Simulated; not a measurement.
# CaFe2O3 (Fe on 67 % of the Ca sites, one arrangement): spectral function in the small cell's zone, part 2 of 4

Aim: the bands of CaFe2O3 (Fe on 67 % of the Ca sites, one arrangement) unfolded onto the small cell's zone, to see what the second element does to them.

DFT, LDA+U, plane-wave PAW, default files, scalar-relativistic (the session's first sound run).

So far, gap on the k-mesh (eV): step 2 (relaxing the atoms) 2.21.

The structure was built from a prototype and need not be the compound's stable phase.

In doubt: warnings of the run leave room for a lower electronic state, so energies may not be the lowest and differences between runs may mislead.

### Step 3. Effective bands

The supercell folds the bands of 6 small cells together. Projecting each state on the small cell's wave vectors undoes that and gives the initial-state part of what angle-resolved photoemission maps, without matrix elements.

Contents of input.yaml:

```yaml
crystal:
  lattice:
    - [2.218175, -2.218175, -4.43635]
    - [2.218175, 4.43635, 2.218175]
    - [2.218175, -2.218175, 4.43635]
  atoms:
    - { symbol: Fe, position: [0.6629374214, 0.3258748428, 0.0], spin: 3.0 }
    - { symbol: Fe, position: [0.5041242152, 0.0082484304, 0.5], spin: 3.0 }
    - { symbol: Fe, position: [0.8370625786, 0.6741251572, 0.5], spin: 3.0 }
    - { symbol: Fe, position: [-0.0041242152, -0.0082484304, 0.0], spin: 3.0 }
    - { symbol: Ca, position: [0.3355199152, 0.6710398305, 0.0] }
    - { symbol: Ca, position: [0.1644800848, 0.3289601695, 0.5] }
    - { symbol: O, position: [0.75, 0.0, 0.25] }
    - { symbol: O, position: [0.6124677798, 0.6866165727, 0.7382762871] }
    - { symbol: O, position: [0.8875322202, 0.3133834273, 0.7617237129] }
    - { symbol: O, position: [0.074148793, 0.6866165727, 0.2617237129] }
    - { symbol: O, position: [0.425851207, 0.3133834273, 0.2382762871] }
    - { symbol: O, position: [0.25, 0.0, 0.75] }
magnetization:
  spin_polarized: true
kpoints:
  mp_grid: { grid: [6, 6, 4] }
scf:
  occupations: { method: fermi_dirac, width: 0.02 }
  n_extra_bands: 11
hamiltonian:
  xc: lda
  pseudopotentials: { kind: paw }
  hubbard: [{ species: Fe, l: d, u_eff: 5.3 }]
output:
  forces: true
  stress: true
  efg: { contact_densities: true }
  dos:
    projected: true
    de: 0.05
    e_range: [-30, 12]
    method: { smearing: { sigma: 0.1, scheme: gaussian } }
  eigenstates:
    kpoints:
      - [0.0, 0.0, 0.0]
      - [-0.05, 0.1, -0.05]
      - [-0.1, 0.2, -0.1]
      - [-0.15, 0.3, -0.15]
      - [-0.2, 0.4, -0.2]
      - [-0.25, 0.5, -0.25]
      # [... 33 more points ...]
      - [-0.375, 0.125, -0.375]
      - [-0.4375, 0.0625, -0.4375]
    e_range: [-7.0, 6.0]
    unfold: { supercell_matrix: [[-2, 0, 1], [1, 0, 1], [0, 2, -1]] }
```

Launch:

```console
dft run input.yaml --threads 4 --pin off --max-ram 12288MiB --backend cpu --events-out ev --progress --plain --runs-dir out
```

Numbers of over 12 decimals in the logs are rounded to 6 here.

Output:

```text
[...]
Crystal: 12 atoms, lattice volume = 130.969 Å³
Basis set: ecut = 420 eV, 2547 PW (Γ)
Bands: 71, of which v1, the nominal top of the filled ones, is band 60 counted from 1 (59 counted from 0)
Symmetry: 4 space group operations
[...]
k-points: 47 of 144
[...]
Starting moments: Σ|m| = 12 μB on 4 of 12 sites
[...]
SCF iter   1: F=—  HF=-24552.643156 eV  |F-HF|=—  |Δ(HF+E_count)|=         —  Δρ=1.09e-1 (↑1.09e-1 ↓7.95e-2)  dr2=2.61e1  dr2_m=4.40e0  M=16.000 μB ∫|m|=16.006 μB  β_m=1.00  ethr=3.10e-3  ⟨swp⟩=7.2  Hψ=28175  notcnv=0
[...]
SCF iter  25: F=-24553.718081 eV  HF=-24553.718081 eV  |F-HF|=2.77e-8  |Δ(HF+E_count)|=   1.00e-7  Δρ=3.48e-6 (↑2.87e-6 ↓3.48e-6)  dr2=3.39e-8  dr2_m=2.15e-9  M=16.000 μB ∫|m|=16.013 μB  ethr=4.93e-11  ⟨swp⟩=2.1  Hψ=20714  notcnv=0
SCF 1 converged in 25 iterations: F = -24553.718081 eV  dr2 = 3.39e-8
[...]
Symmetry: 2 space group operations
k-points: 47 of 144 (time reversal used)
[...]
SCF iter   3: F=-24553.718081 eV  HF=-24553.718081 eV  |F-HF|=5.58e-9  |Δ(HF+E_count)|=   2.00e-8  Δρ=1.62e-6 (↑1.62e-6 ↓1.48e-6)  dr2=6.59e-9  dr2_m=6.01e-10  M=16.000 μB ∫|m|=16.013 μB  ethr=8.33e-11  ⟨swp⟩=1.8  Hψ=14189  notcnv=0
an SCF along what the orbitals of the run's state read of its open shells (or to have them read: on a GPU, or by another smearing), with 2 of the crystal's symmetry operations given up, reached no lower state that the run goes on to. This is no proof of a minimum
k-points: 76 of 144
[...]
SCF iter   3: F=-24553.718081 eV  HF=-24553.718081 eV  |F-HF|=8.30e-9  |Δ(HF+E_count)|=   8.93e-8  Δρ=1.87e-6 (↑1.87e-6 ↓1.49e-6)  dr2=8.56e-9  dr2_m=3.43e-10  M=16.000 μB ∫|m|=16.013 μB  ethr=8.33e-11  ⟨swp⟩=1.5  Hψ=23697  notcnv=0
[...]
NSCF: frozen V_eff on 41 k-points
SCF converged after 25 iterations
an eigenvalue changed by more than its tolerance at an iteration that met the thresholds in force, so the SCF went on 1 time: the last check found none over its tolerance
Magnetization: 16.0000 μB (68.0000 up, 52.0000 down)
Absolute magnetization: 16.0140 μB (∫|ρ↑−ρ↓|, with the PAW one-centre terms)
[...]
Per-site moments (μB) at R_I (Å): [(3.414094, 0.858877), (3.435245, 0.871910), (3.414094, 0.858877), (3.435245, 0.871910), (0.00156197, 0.909015), (0.00156197, 0.909015), (0.119893, 0.904818), (0.140475, 0.858877), (0.140475, 0.858877), (0.140475, 0.858877), (0.140475, 0.858877), (0.119893, 0.904818)]
Free energy (F): -24553.718081 eV
[...]
Internal energy: -24553.718081 eV  (E = F + TS)
E sigma→0 (E₀):  -24553.718081 eV
Fermi energy:    12.565203 eV
[...]
--- Forces (eV/Å), atoms counted from 1 ---
  atom   1  Fe    -0.00535065    -0.00535065     0.00000000
  atom   2  Fe     0.00589783     0.00589783     0.00000000
  atom   3  Fe     0.00535065     0.00535065    -0.00000000
  atom   4  Fe    -0.00589783    -0.00589783    -0.00000000
  atom   5  Ca    -0.02109703    -0.02109703     0.00000000
  atom   6  Ca     0.02109703     0.02109703    -0.00000000
  atom   7  O      0.00000000     0.00000000     0.00000000
  atom   8  O     -0.00092377     0.00093295     0.00166055
  atom   9  O      0.00092377    -0.00093295    -0.00166055
  atom  10  O      0.00093295    -0.00092377    -0.00166055
  atom  11  O     -0.00093295     0.00092377     0.00166055
  atom  12  O      0.00000000     0.00000000     0.00000000
  max |Σ_I F_I| component: 6.31e-30 eV/Å
--- Stress (GPa, compression-positive) ---
        0.710038      -0.347867       0.212823
       -0.347867       0.710038      -0.212823
        0.212794      -0.212794      -3.911572
  P = ⅓ Tr σ = -0.8305 GPa (-8.305 kbar)
--- PAW observables at the nuclei: V_zz in 10²¹ V/m², potentials from the cell's mean, atoms counted from 1 ---
  atom   1  Fe V_zz =   +15.269009   η = 0.1312   by run symmetry: allowed
            electrostatic potential = -3206.207887 V   contact ρ = 99984.902745 e/Å³   contact ρ_s (e/Å³): all electrons -2.585944, valence +6.372268
  atom   2  Fe V_zz =   +19.272002   η = 0.1157   by run symmetry: allowed
[...]
atom   3  Fe V_zz =   +15.269009   η = 0.1312   by run symmetry: allowed
[...]
atom   4  Fe V_zz =   +19.272002   η = 0.1157   by run symmetry: allowed
[...]
atom   5  Ca V_zz =    +3.121965   η = 0.0165   by run symmetry: allowed
[...]
atom   6  Ca V_zz =    +3.121965   η = 0.0165   by run symmetry: allowed
[...]
atom   7  O  V_zz =    -6.899055   η = 0.1017   by run symmetry: allowed
[...]
atom   8  O  V_zz =    +2.102878   η = 0.6107   by run symmetry: allowed
[...]
atom   9  O  V_zz =    +2.102878   η = 0.6107   by run symmetry: allowed
[...]
atom  10  O  V_zz =    +2.102878   η = 0.6107   by run symmetry: allowed
[...]
atom  11  O  V_zz =    +2.102878   η = 0.6107   by run symmetry: allowed
[...]
atom  12  O  V_zz =    -6.899055   η = 0.1017   by run symmetry: allowed
[...]
--- Band table (eV; the first three rows and the last of 94) ---
  k-point 0 ↑: bands = [... 56 lower, 8.9543, 9.1196, 9.2557, 9.5691, 9.7798, 9.8160, 9.9989, 10.0430, ... 7 higher]
  k-point 1 ↑: bands = [... 56 lower, 8.7880, 8.9182, 9.2890, 9.4544, 9.5527, 9.7459, 9.9630, 10.2703, ... 7 higher]
  k-point 2 ↑: bands = [... 56 lower, 8.5318, 8.5318, 9.4723, 9.4723, 9.5789, 9.5789, 10.4764, 10.4764, ... 7 higher]
  k-point 46 ↓: bands = [... 56 lower, 15.0677, 15.1961, 15.2113, 15.4561, 15.4887, 15.5434, 15.7526, 15.9699, ... 7 higher]
Occupation matrices written to <dir>
```

The job ended after 2.6 min (4 threads of Intel Xeon Platinum 8559C (Emerald Rapids), shared host; peak memory 4 GiB).

Numbers from this step:

```
pressure                                       : -0.8305 GPa
gap on the k-mesh                              : 2.208 eV
zero of energy                                 : valence-band maximum
share of occupied states in no projected shell : 0.0137 of the occupied states in the window
```

A(k,E), total, spin up over k along the path and E. Zero: valence-band maximum.

Ten even steps from '_' (0.01 eV⁻¹) to '@' (2.83 eV⁻¹), each cell a mean:
```
______......::::____________..________..::________________..
____....____________________::__________..__________________
____::________________________--______--____________________
____________________________________..______________________
__--__________________________....__::______________________
==..____________________________--==::______________________
..________________________________..________________________
____________________________________________________________
____________________________________________________________
____________________________________________________________
______________________..::::..__________..==**==..__________
__________________......__..::::______--**==..----::::::____
..::::::..________..::::::....--::..==++..__....::..____..__
@@**++--::::......::::....::--++##@@**::........::::..____..
******##**----------::..--======++**==::........::--::::::--
------::==##++++==::--====::..::------::::::....::--::--==++
....::::::--++++--::........::::....::--..::::::::--++++==++
..::....::------==++++--::..........::----::::::::::======--
..::========++====----::------==--::::::::..____..::::::--==
++++----::::--**++--::::..::======++++--::......::::====++**
------::::--++======****++++==------::::------------==--====
____..::::::::::--==::..::::....____..::::::::::::::::----::
```
Columns: k along the path (Å⁻¹) from 0 to 6.36 (not evenly spaced); rows upwards: E (eV) from -5.58 to 5.00.

A(k,E), total, spin dn over k along the path and E. Zero: valence-band maximum.

Values in eV⁻¹, 12 rows by 16 columns, each cell a mean:
```
0.36 0.58 0.79 0.94 1.00 1.13 0.90 0.82 0.85 0.33 1.37 0.86 0.74 0.97 0.96 1.00
2.25 2.09 1.60 1.28 1.17 1.18 1.31 1.56 2.22 2.37 1.61 1.02 1.00 1.38 1.54 1.19
1.53 0.86 0.39 0.39 0.62 0.40 0.29 0.46 1.04 1.42 0.57 0.33 0.25 0.15 0.29 0.56
0.11 0.07 0.35 0.35 0.09 0.03 0.03 0.04 0.06 0.11 0.04 0.03 0.02 0.02 0.03 0.16
0.04 0.03 0.03 0.02 0.02 0.02 0.02 0.02 0.03 0.04 0.03 0.02 0.02 0.02 0.02 0.02
0.08 0.09 0.07 0.04 0.04 0.05 0.06 0.09 0.09 0.08 0.12 0.26 0.28 0.09 0.06 0.04
0.92 0.77 0.42 0.14 0.21 0.51 0.59 0.59 0.73 0.85 0.60 0.39 0.36 0.57 0.56 0.16
2.47 1.21 0.55 0.91 0.69 0.24 0.19 0.35 1.93 2.58 1.05 0.17 0.11 0.12 0.14 0.78
0.42 1.02 1.66 1.65 1.39 1.01 0.77 1.20 0.74 0.35 1.36 1.50 1.00 0.81 0.68 1.51
0.23 0.72 0.30 0.21 0.61 0.74 1.06 0.98 0.53 0.25 0.54 0.67 1.16 1.18 1.35 0.47
0.12 0.27 0.90 0.92 0.95 1.26 0.82 0.66 0.13 0.12 0.39 0.24 0.17 0.66 1.06 0.93
0.04 0.06 0.11 0.10 0.08 0.17 0.46 0.16 0.04 0.04 0.13 0.59 0.36 0.54 0.14 0.10
```
Columns: k along the path (Å⁻¹) from 0 to 6.36 (not evenly spaced); rows upwards: E (eV) from -5.58 to 5.00.

Peaks of A(k,E) at the labelled points: for each region the eleven nearest the zero at most, each over 6 % of that point's highest, and the highest may be left out; weight and spread sum the levels within three half widths or 0.3 eV, so near peaks share levels. Peaks of the spectral function, the first 40 of 66 rows:

| point | weight on | E (eV) | A (1/eV) | weight near the peak | rms spread of levels (eV) |
| --- | --- | --- | --- | --- | --- |
| Γ | total | -2.9 | 1.099 | 0.382 | 0.117 |
| Γ | total | -2.66 | 1.013 | 0.533 | 0.169 |
| Γ | total | -2.5 | 1.137 | 0.43 | 0.133 |
| Γ | total | -2.18 | 1.706 | 0.389 | 0.063 |
| Γ | total | -1.86 | 3.877 | 1.515 | 0.119 |
| Γ | total | -1.5 | 11.88 | 4.267 | 0.075 |
| Γ | total | -0.66 | 1.827 | 0.585 | 0.093 |
| Γ | total | 2.22 | 3.538 | 0.836 | 0 |
| Γ | total | 2.54 | 3.539 | 0.817 | 0 |
| Γ | total | 3.24 | 4.94 | 1.536 | 0.096 |
| Γ | total | 3.46 | 2.165 | 1.541 | 0.098 |
| X | total | -3.76 | 1.461 | 0.32 | 0.094 |
| X | total | -3.36 | 1.781 | 0.42 | 0.062 |
| X | total | -2.76 | 4.82 | 2.139 | 0.136 |
| X | total | -2.36 | 3.634 | 1.994 | 0.183 |
| X | total | -2.16 | 3.825 | 1.929 | 0.172 |
| X | total | -1.92 | 2.526 | 1.405 | 0.164 |
| X | total | -1.58 | 2.101 | 0.74 | 0.116 |
| X | total | -1.34 | 1.145 | 0.613 | 0.122 |
| X | total | -0.84 | 0.4 | 0.093 | 0.091 |
| X | total | 2.42 | 2.382 | 0.594 | 0 |
| X | total | 3.66 | 2.467 | 0.736 | 0.051 |
| U | total | -3.5 | 2.666 | 1.156 | 0.125 |
| U | total | -3.26 | 2.702 | 1.194 | 0.137 |
| U | total | -2.8 | 3.07 | 1.225 | 0.132 |
| U | total | -2.54 | 2.291 | 1.549 | 0.189 |
| U | total | -2.28 | 1.552 | 1.099 | 0.188 |
| U | total | -2.12 | 1.662 | 0.852 | 0.166 |
| U | total | -1.84 | 1.087 | 0.643 | 0.139 |
| U | total | -1.24 | 1.591 | 0.585 | 0.133 |
| U | total | -0.88 | 1.82 | 0.618 | 0.086 |
| U | total | -0.52 | 0.827 | 0.351 | 0.164 |
| U | total | 3.16 | 2.333 | 0.629 | 0.037 |
| K | total | -3.12 | 1.031 | 0.88 | 0.118 |
| K | total | -2.68 | 2.012 | 1.402 | 0.108 |
| K | total | -2.48 | 3.81 | 1.596 | 0.129 |
| K | total | -1.7 | 1.546 | 0.53 | 0.104 |
| K | total | -1.38 | 0.945 | 0.588 | 0.174 |
| K | total | -1.2 | 1.4 | 0.532 | 0.14 |
| K | total | -1.02 | 0.862 | 0.71 | 0.18 |

Edge weights, by row:

| state (among the solved points) | E (eV) | k1 | k2 | k3 | weight |
| --- | --- | --- | --- | --- | --- |
| valence top | 0.028 | 0.4833 | 0.8333 | 0.8167 | 0.38 |
| valence top | 0.028 | 0.15 | 0.5 | 0.15 | 0.355 |
| valence top | 0.028 | 0.8167 | 0.1667 | 0.4833 | 0.128 |
| valence top | 0.028 | 0.8167 | 0.6667 | 0.4833 | 0.09 |
| conduction bottom | 2.208 | 0 | 0 | 0 | 0.836 |
| conduction bottom | 2.208 | 0.6667 | 0.1667 | 0.3333 | 0.051 |
| conduction bottom | 2.208 | 0.3333 | 0.8333 | 0.6667 | 0.051 |
| conduction bottom | 2.208 | 0.6667 | 0.6667 | 0.3333 | 0.026 |

The DOS has structure finer than the step of the table below, so its rows give means over 1 eV, whole bins alone (the curve runs from -21.8 to 4.74 eV). Peaks (eV: height): total -19.8: 14.9, -19.2: 12.2, -2.8: 15.9, 3.8: 12.0; O 2p -4.3: 5.32, -2.8: 11.9, -0.5: 4.88; Fe 3d -6.4: 7.66, -5.0: 6.43, -0.8: 4.36, 3.8: 10.5; Fe 4s -19.9: 0.456, -5.3: 0.457, -4.9: 0.559, 4.6: 0.559; Fe 4p* -2.8: 0.300, 3.7: 0.237.

* holds the states left over by the projection beside any projected weight of its own, shared among the starred shells. DOS against E, zero at the valence-band maximum; means over each step; 7 of 10 lines; values in states/eV/cell:

```csv
E (eV),total,O 2p,Fe 3d,Fe 4s,Fe 4p*,O 2s,Ca 3d*
-21,0,0,0,0,0,0,0
-20,6.22,0.0764,0.0347,0.164,0.00155,0.956,0
-19,5.78,0.113,0.0190,0.0377,7.9e-4,0.318,0
-18,0.291,0.00128,0.00357,0.0393,2.5e-4,0.187,0
-17,6.76,0.0303,0.198,0.321,0.00822,5.34,0
-16,4.95,0.0181,0.131,0.104,0.00394,3.75,0
-15,2.8e-4,0,0,1.4e-6,0,2.2e-4,0
-14,0,0,0,0,0,0,0
-13,0,0,0,0,0,0,0
-12,0,0,0,0,0,0,0
-11,0,0,0,0,0,0,0
-10,0,0,0,0,0,0,0
-9,0,0,0,0,0,0,0
-8,2.1e-5,0,0,2.3e-6,0,0,0
-7,2.68,0.811,1.66,0.158,0.00963,0.0135,0.00420
-6,8.99,2.30,6.32,0.172,0.0452,0.0628,0.0201
-5,8.55,3.04,4.74,0.469,0.0741,0.106,0.0340
-4,9.19,4.63,3.77,0.292,0.156,0.110,0.0712
-3,12.5,8.88,2.80,0.232,0.245,0.0884,0.116
-2,8.51,6.48,1.56,0.0577,0.161,0.0627,0.0772
-1,6.64,3.51,2.87,0.0291,0.0935,0.0417,0.0457
0,2.97,1.80,1.09,0.00980,0.0287,0.0118,0.0142
1,0,0,0,0,0,0,0
2,0.152,0.00509,0.111,0.00397,0.0173,0.00362,0.00865
3,3.24,0.135,2.65,0.124,0.131,0.0809,0.0652
4,9.22,0.502,7.87,0.254,0.172,0.216,0.0852
```

Sums over each group's atoms; a table of it gives point samples, which can step over narrow peaks. Table of DOS of the group by E, zero at the valence-band maximum; 7 of 11 lines; values in states/eV:

```csv
E (eV),O8: O 2p,Fe2: Fe 3d,Fe1: Fe 3d,O7: O 2p,Fe1: Fe 4s,Fe2: Fe 4s,Ca5: Ca 4s
-20,0.0507,0.0171,0.0180,0.0121,0.101,0.112,0.0180
-18,2.5e-4,3.0e-4,4.0e-4,8.9e-5,0.00812,0.00842,0.0155
-16,0.0202,0.0700,0.0808,0.00113,0.0614,0.0632,0.0829
-14,0,0,0,0,0,0,0
-12,0,0,0,0,0,0,0
-10,0,0,0,0,0,0,0
-8,0,0,0,0,0,0,0
-6,1.54,3.35,3.57,0.795,0.0746,0.0551,0.0332
-4,2.89,1.78,2.04,1.16,0.103,0.139,0.128
-2,3.55,0.683,0.743,2.72,0.0382,0.0213,0.0609
0,0.663,0.441,0.274,0.784,0.00512,0.00281,0.00572
2,2.5e-4,8.5e-4,9.2e-4,1.4e-5,0.00136,0.00125,0.00183
4,0.352,3.72,5.12,0.136,0.135,0.105,0.107
```

Simulated valence spectra by photon energy, shown to 13 eV, since a deeper line would dwarf them at some energies; the 100 % can be that line's tail at the edge; this run's widths, added to any smearing of the DOS itself: Gaussian 0.6 eV, Lorentzian 0.1 eV plus 0.05 an eV of depth. Intensity against binding energy, zero at the valence-band maximum; values in % of the maximum within 13 eV:

```
binding energy (eV)  21.2 eV  100 eV  1486.7 eV  9251.7 eV
               -1.0     1.35    1.91       2.09       2.02
               -0.5     3.57    4.76       4.39       3.16
                0.0     21.7    29.0       24.1       11.9
                0.5     45.7    67.7       58.1       26.7
                1.0     45.2    67.3       58.6       29.2
                1.5     47.5    55.2       44.2       28.5
                2.0     70.4    68.6       49.5       37.0
                2.5     96.7    93.9       67.0       50.8
                3.0     91.9    97.4       75.8       68.9
                3.5     68.9    86.5       76.1       79.0
                4.0     56.6    87.4       83.7       82.4
                4.5     52.4    92.8       93.4       95.9
                5.0     43.3    91.7       96.0       96.5
                5.5     37.4    89.2       93.4       78.2
                6.0     36.3    96.4       99.8       63.2
                6.5     28.7    76.3       79.4       54.4
                7.0     14.3    35.3       38.0       34.9
                7.5     5.05    12.0       13.9       14.7
                8.0     2.18    5.16       6.92       7.98
                8.5     1.33    3.17       5.05       6.55
                9.0    0.943    2.29       4.37       6.28
                9.5    0.716    1.81       4.14       6.48
               10.0    0.567    1.52       4.18       6.97
               10.5    0.463    1.35       4.40       7.74
               11.0    0.387    1.26       4.82       8.82
               11.5        -    1.23       5.43       10.3
               12.0        -    1.26       6.31       12.3
               12.5        -    1.35       7.57       15.1
```

[end of part 2 of 4]

[Logs are printed without paths, hosts, clocks, repeated set-up lines and the standing remarks that a program may print on its own settings, such as how far it seeks lower states.]

[Hosts, paths, dates, database ids (printed as entryN), source tags and the programs' standing remarks are cut or masked in the printed files.]

[Maps of the electrostatic potential energy from the program leave out the sawtooth potential of an applied field or a dipole correction, so their vacuum need not be flat; work functions include it.]
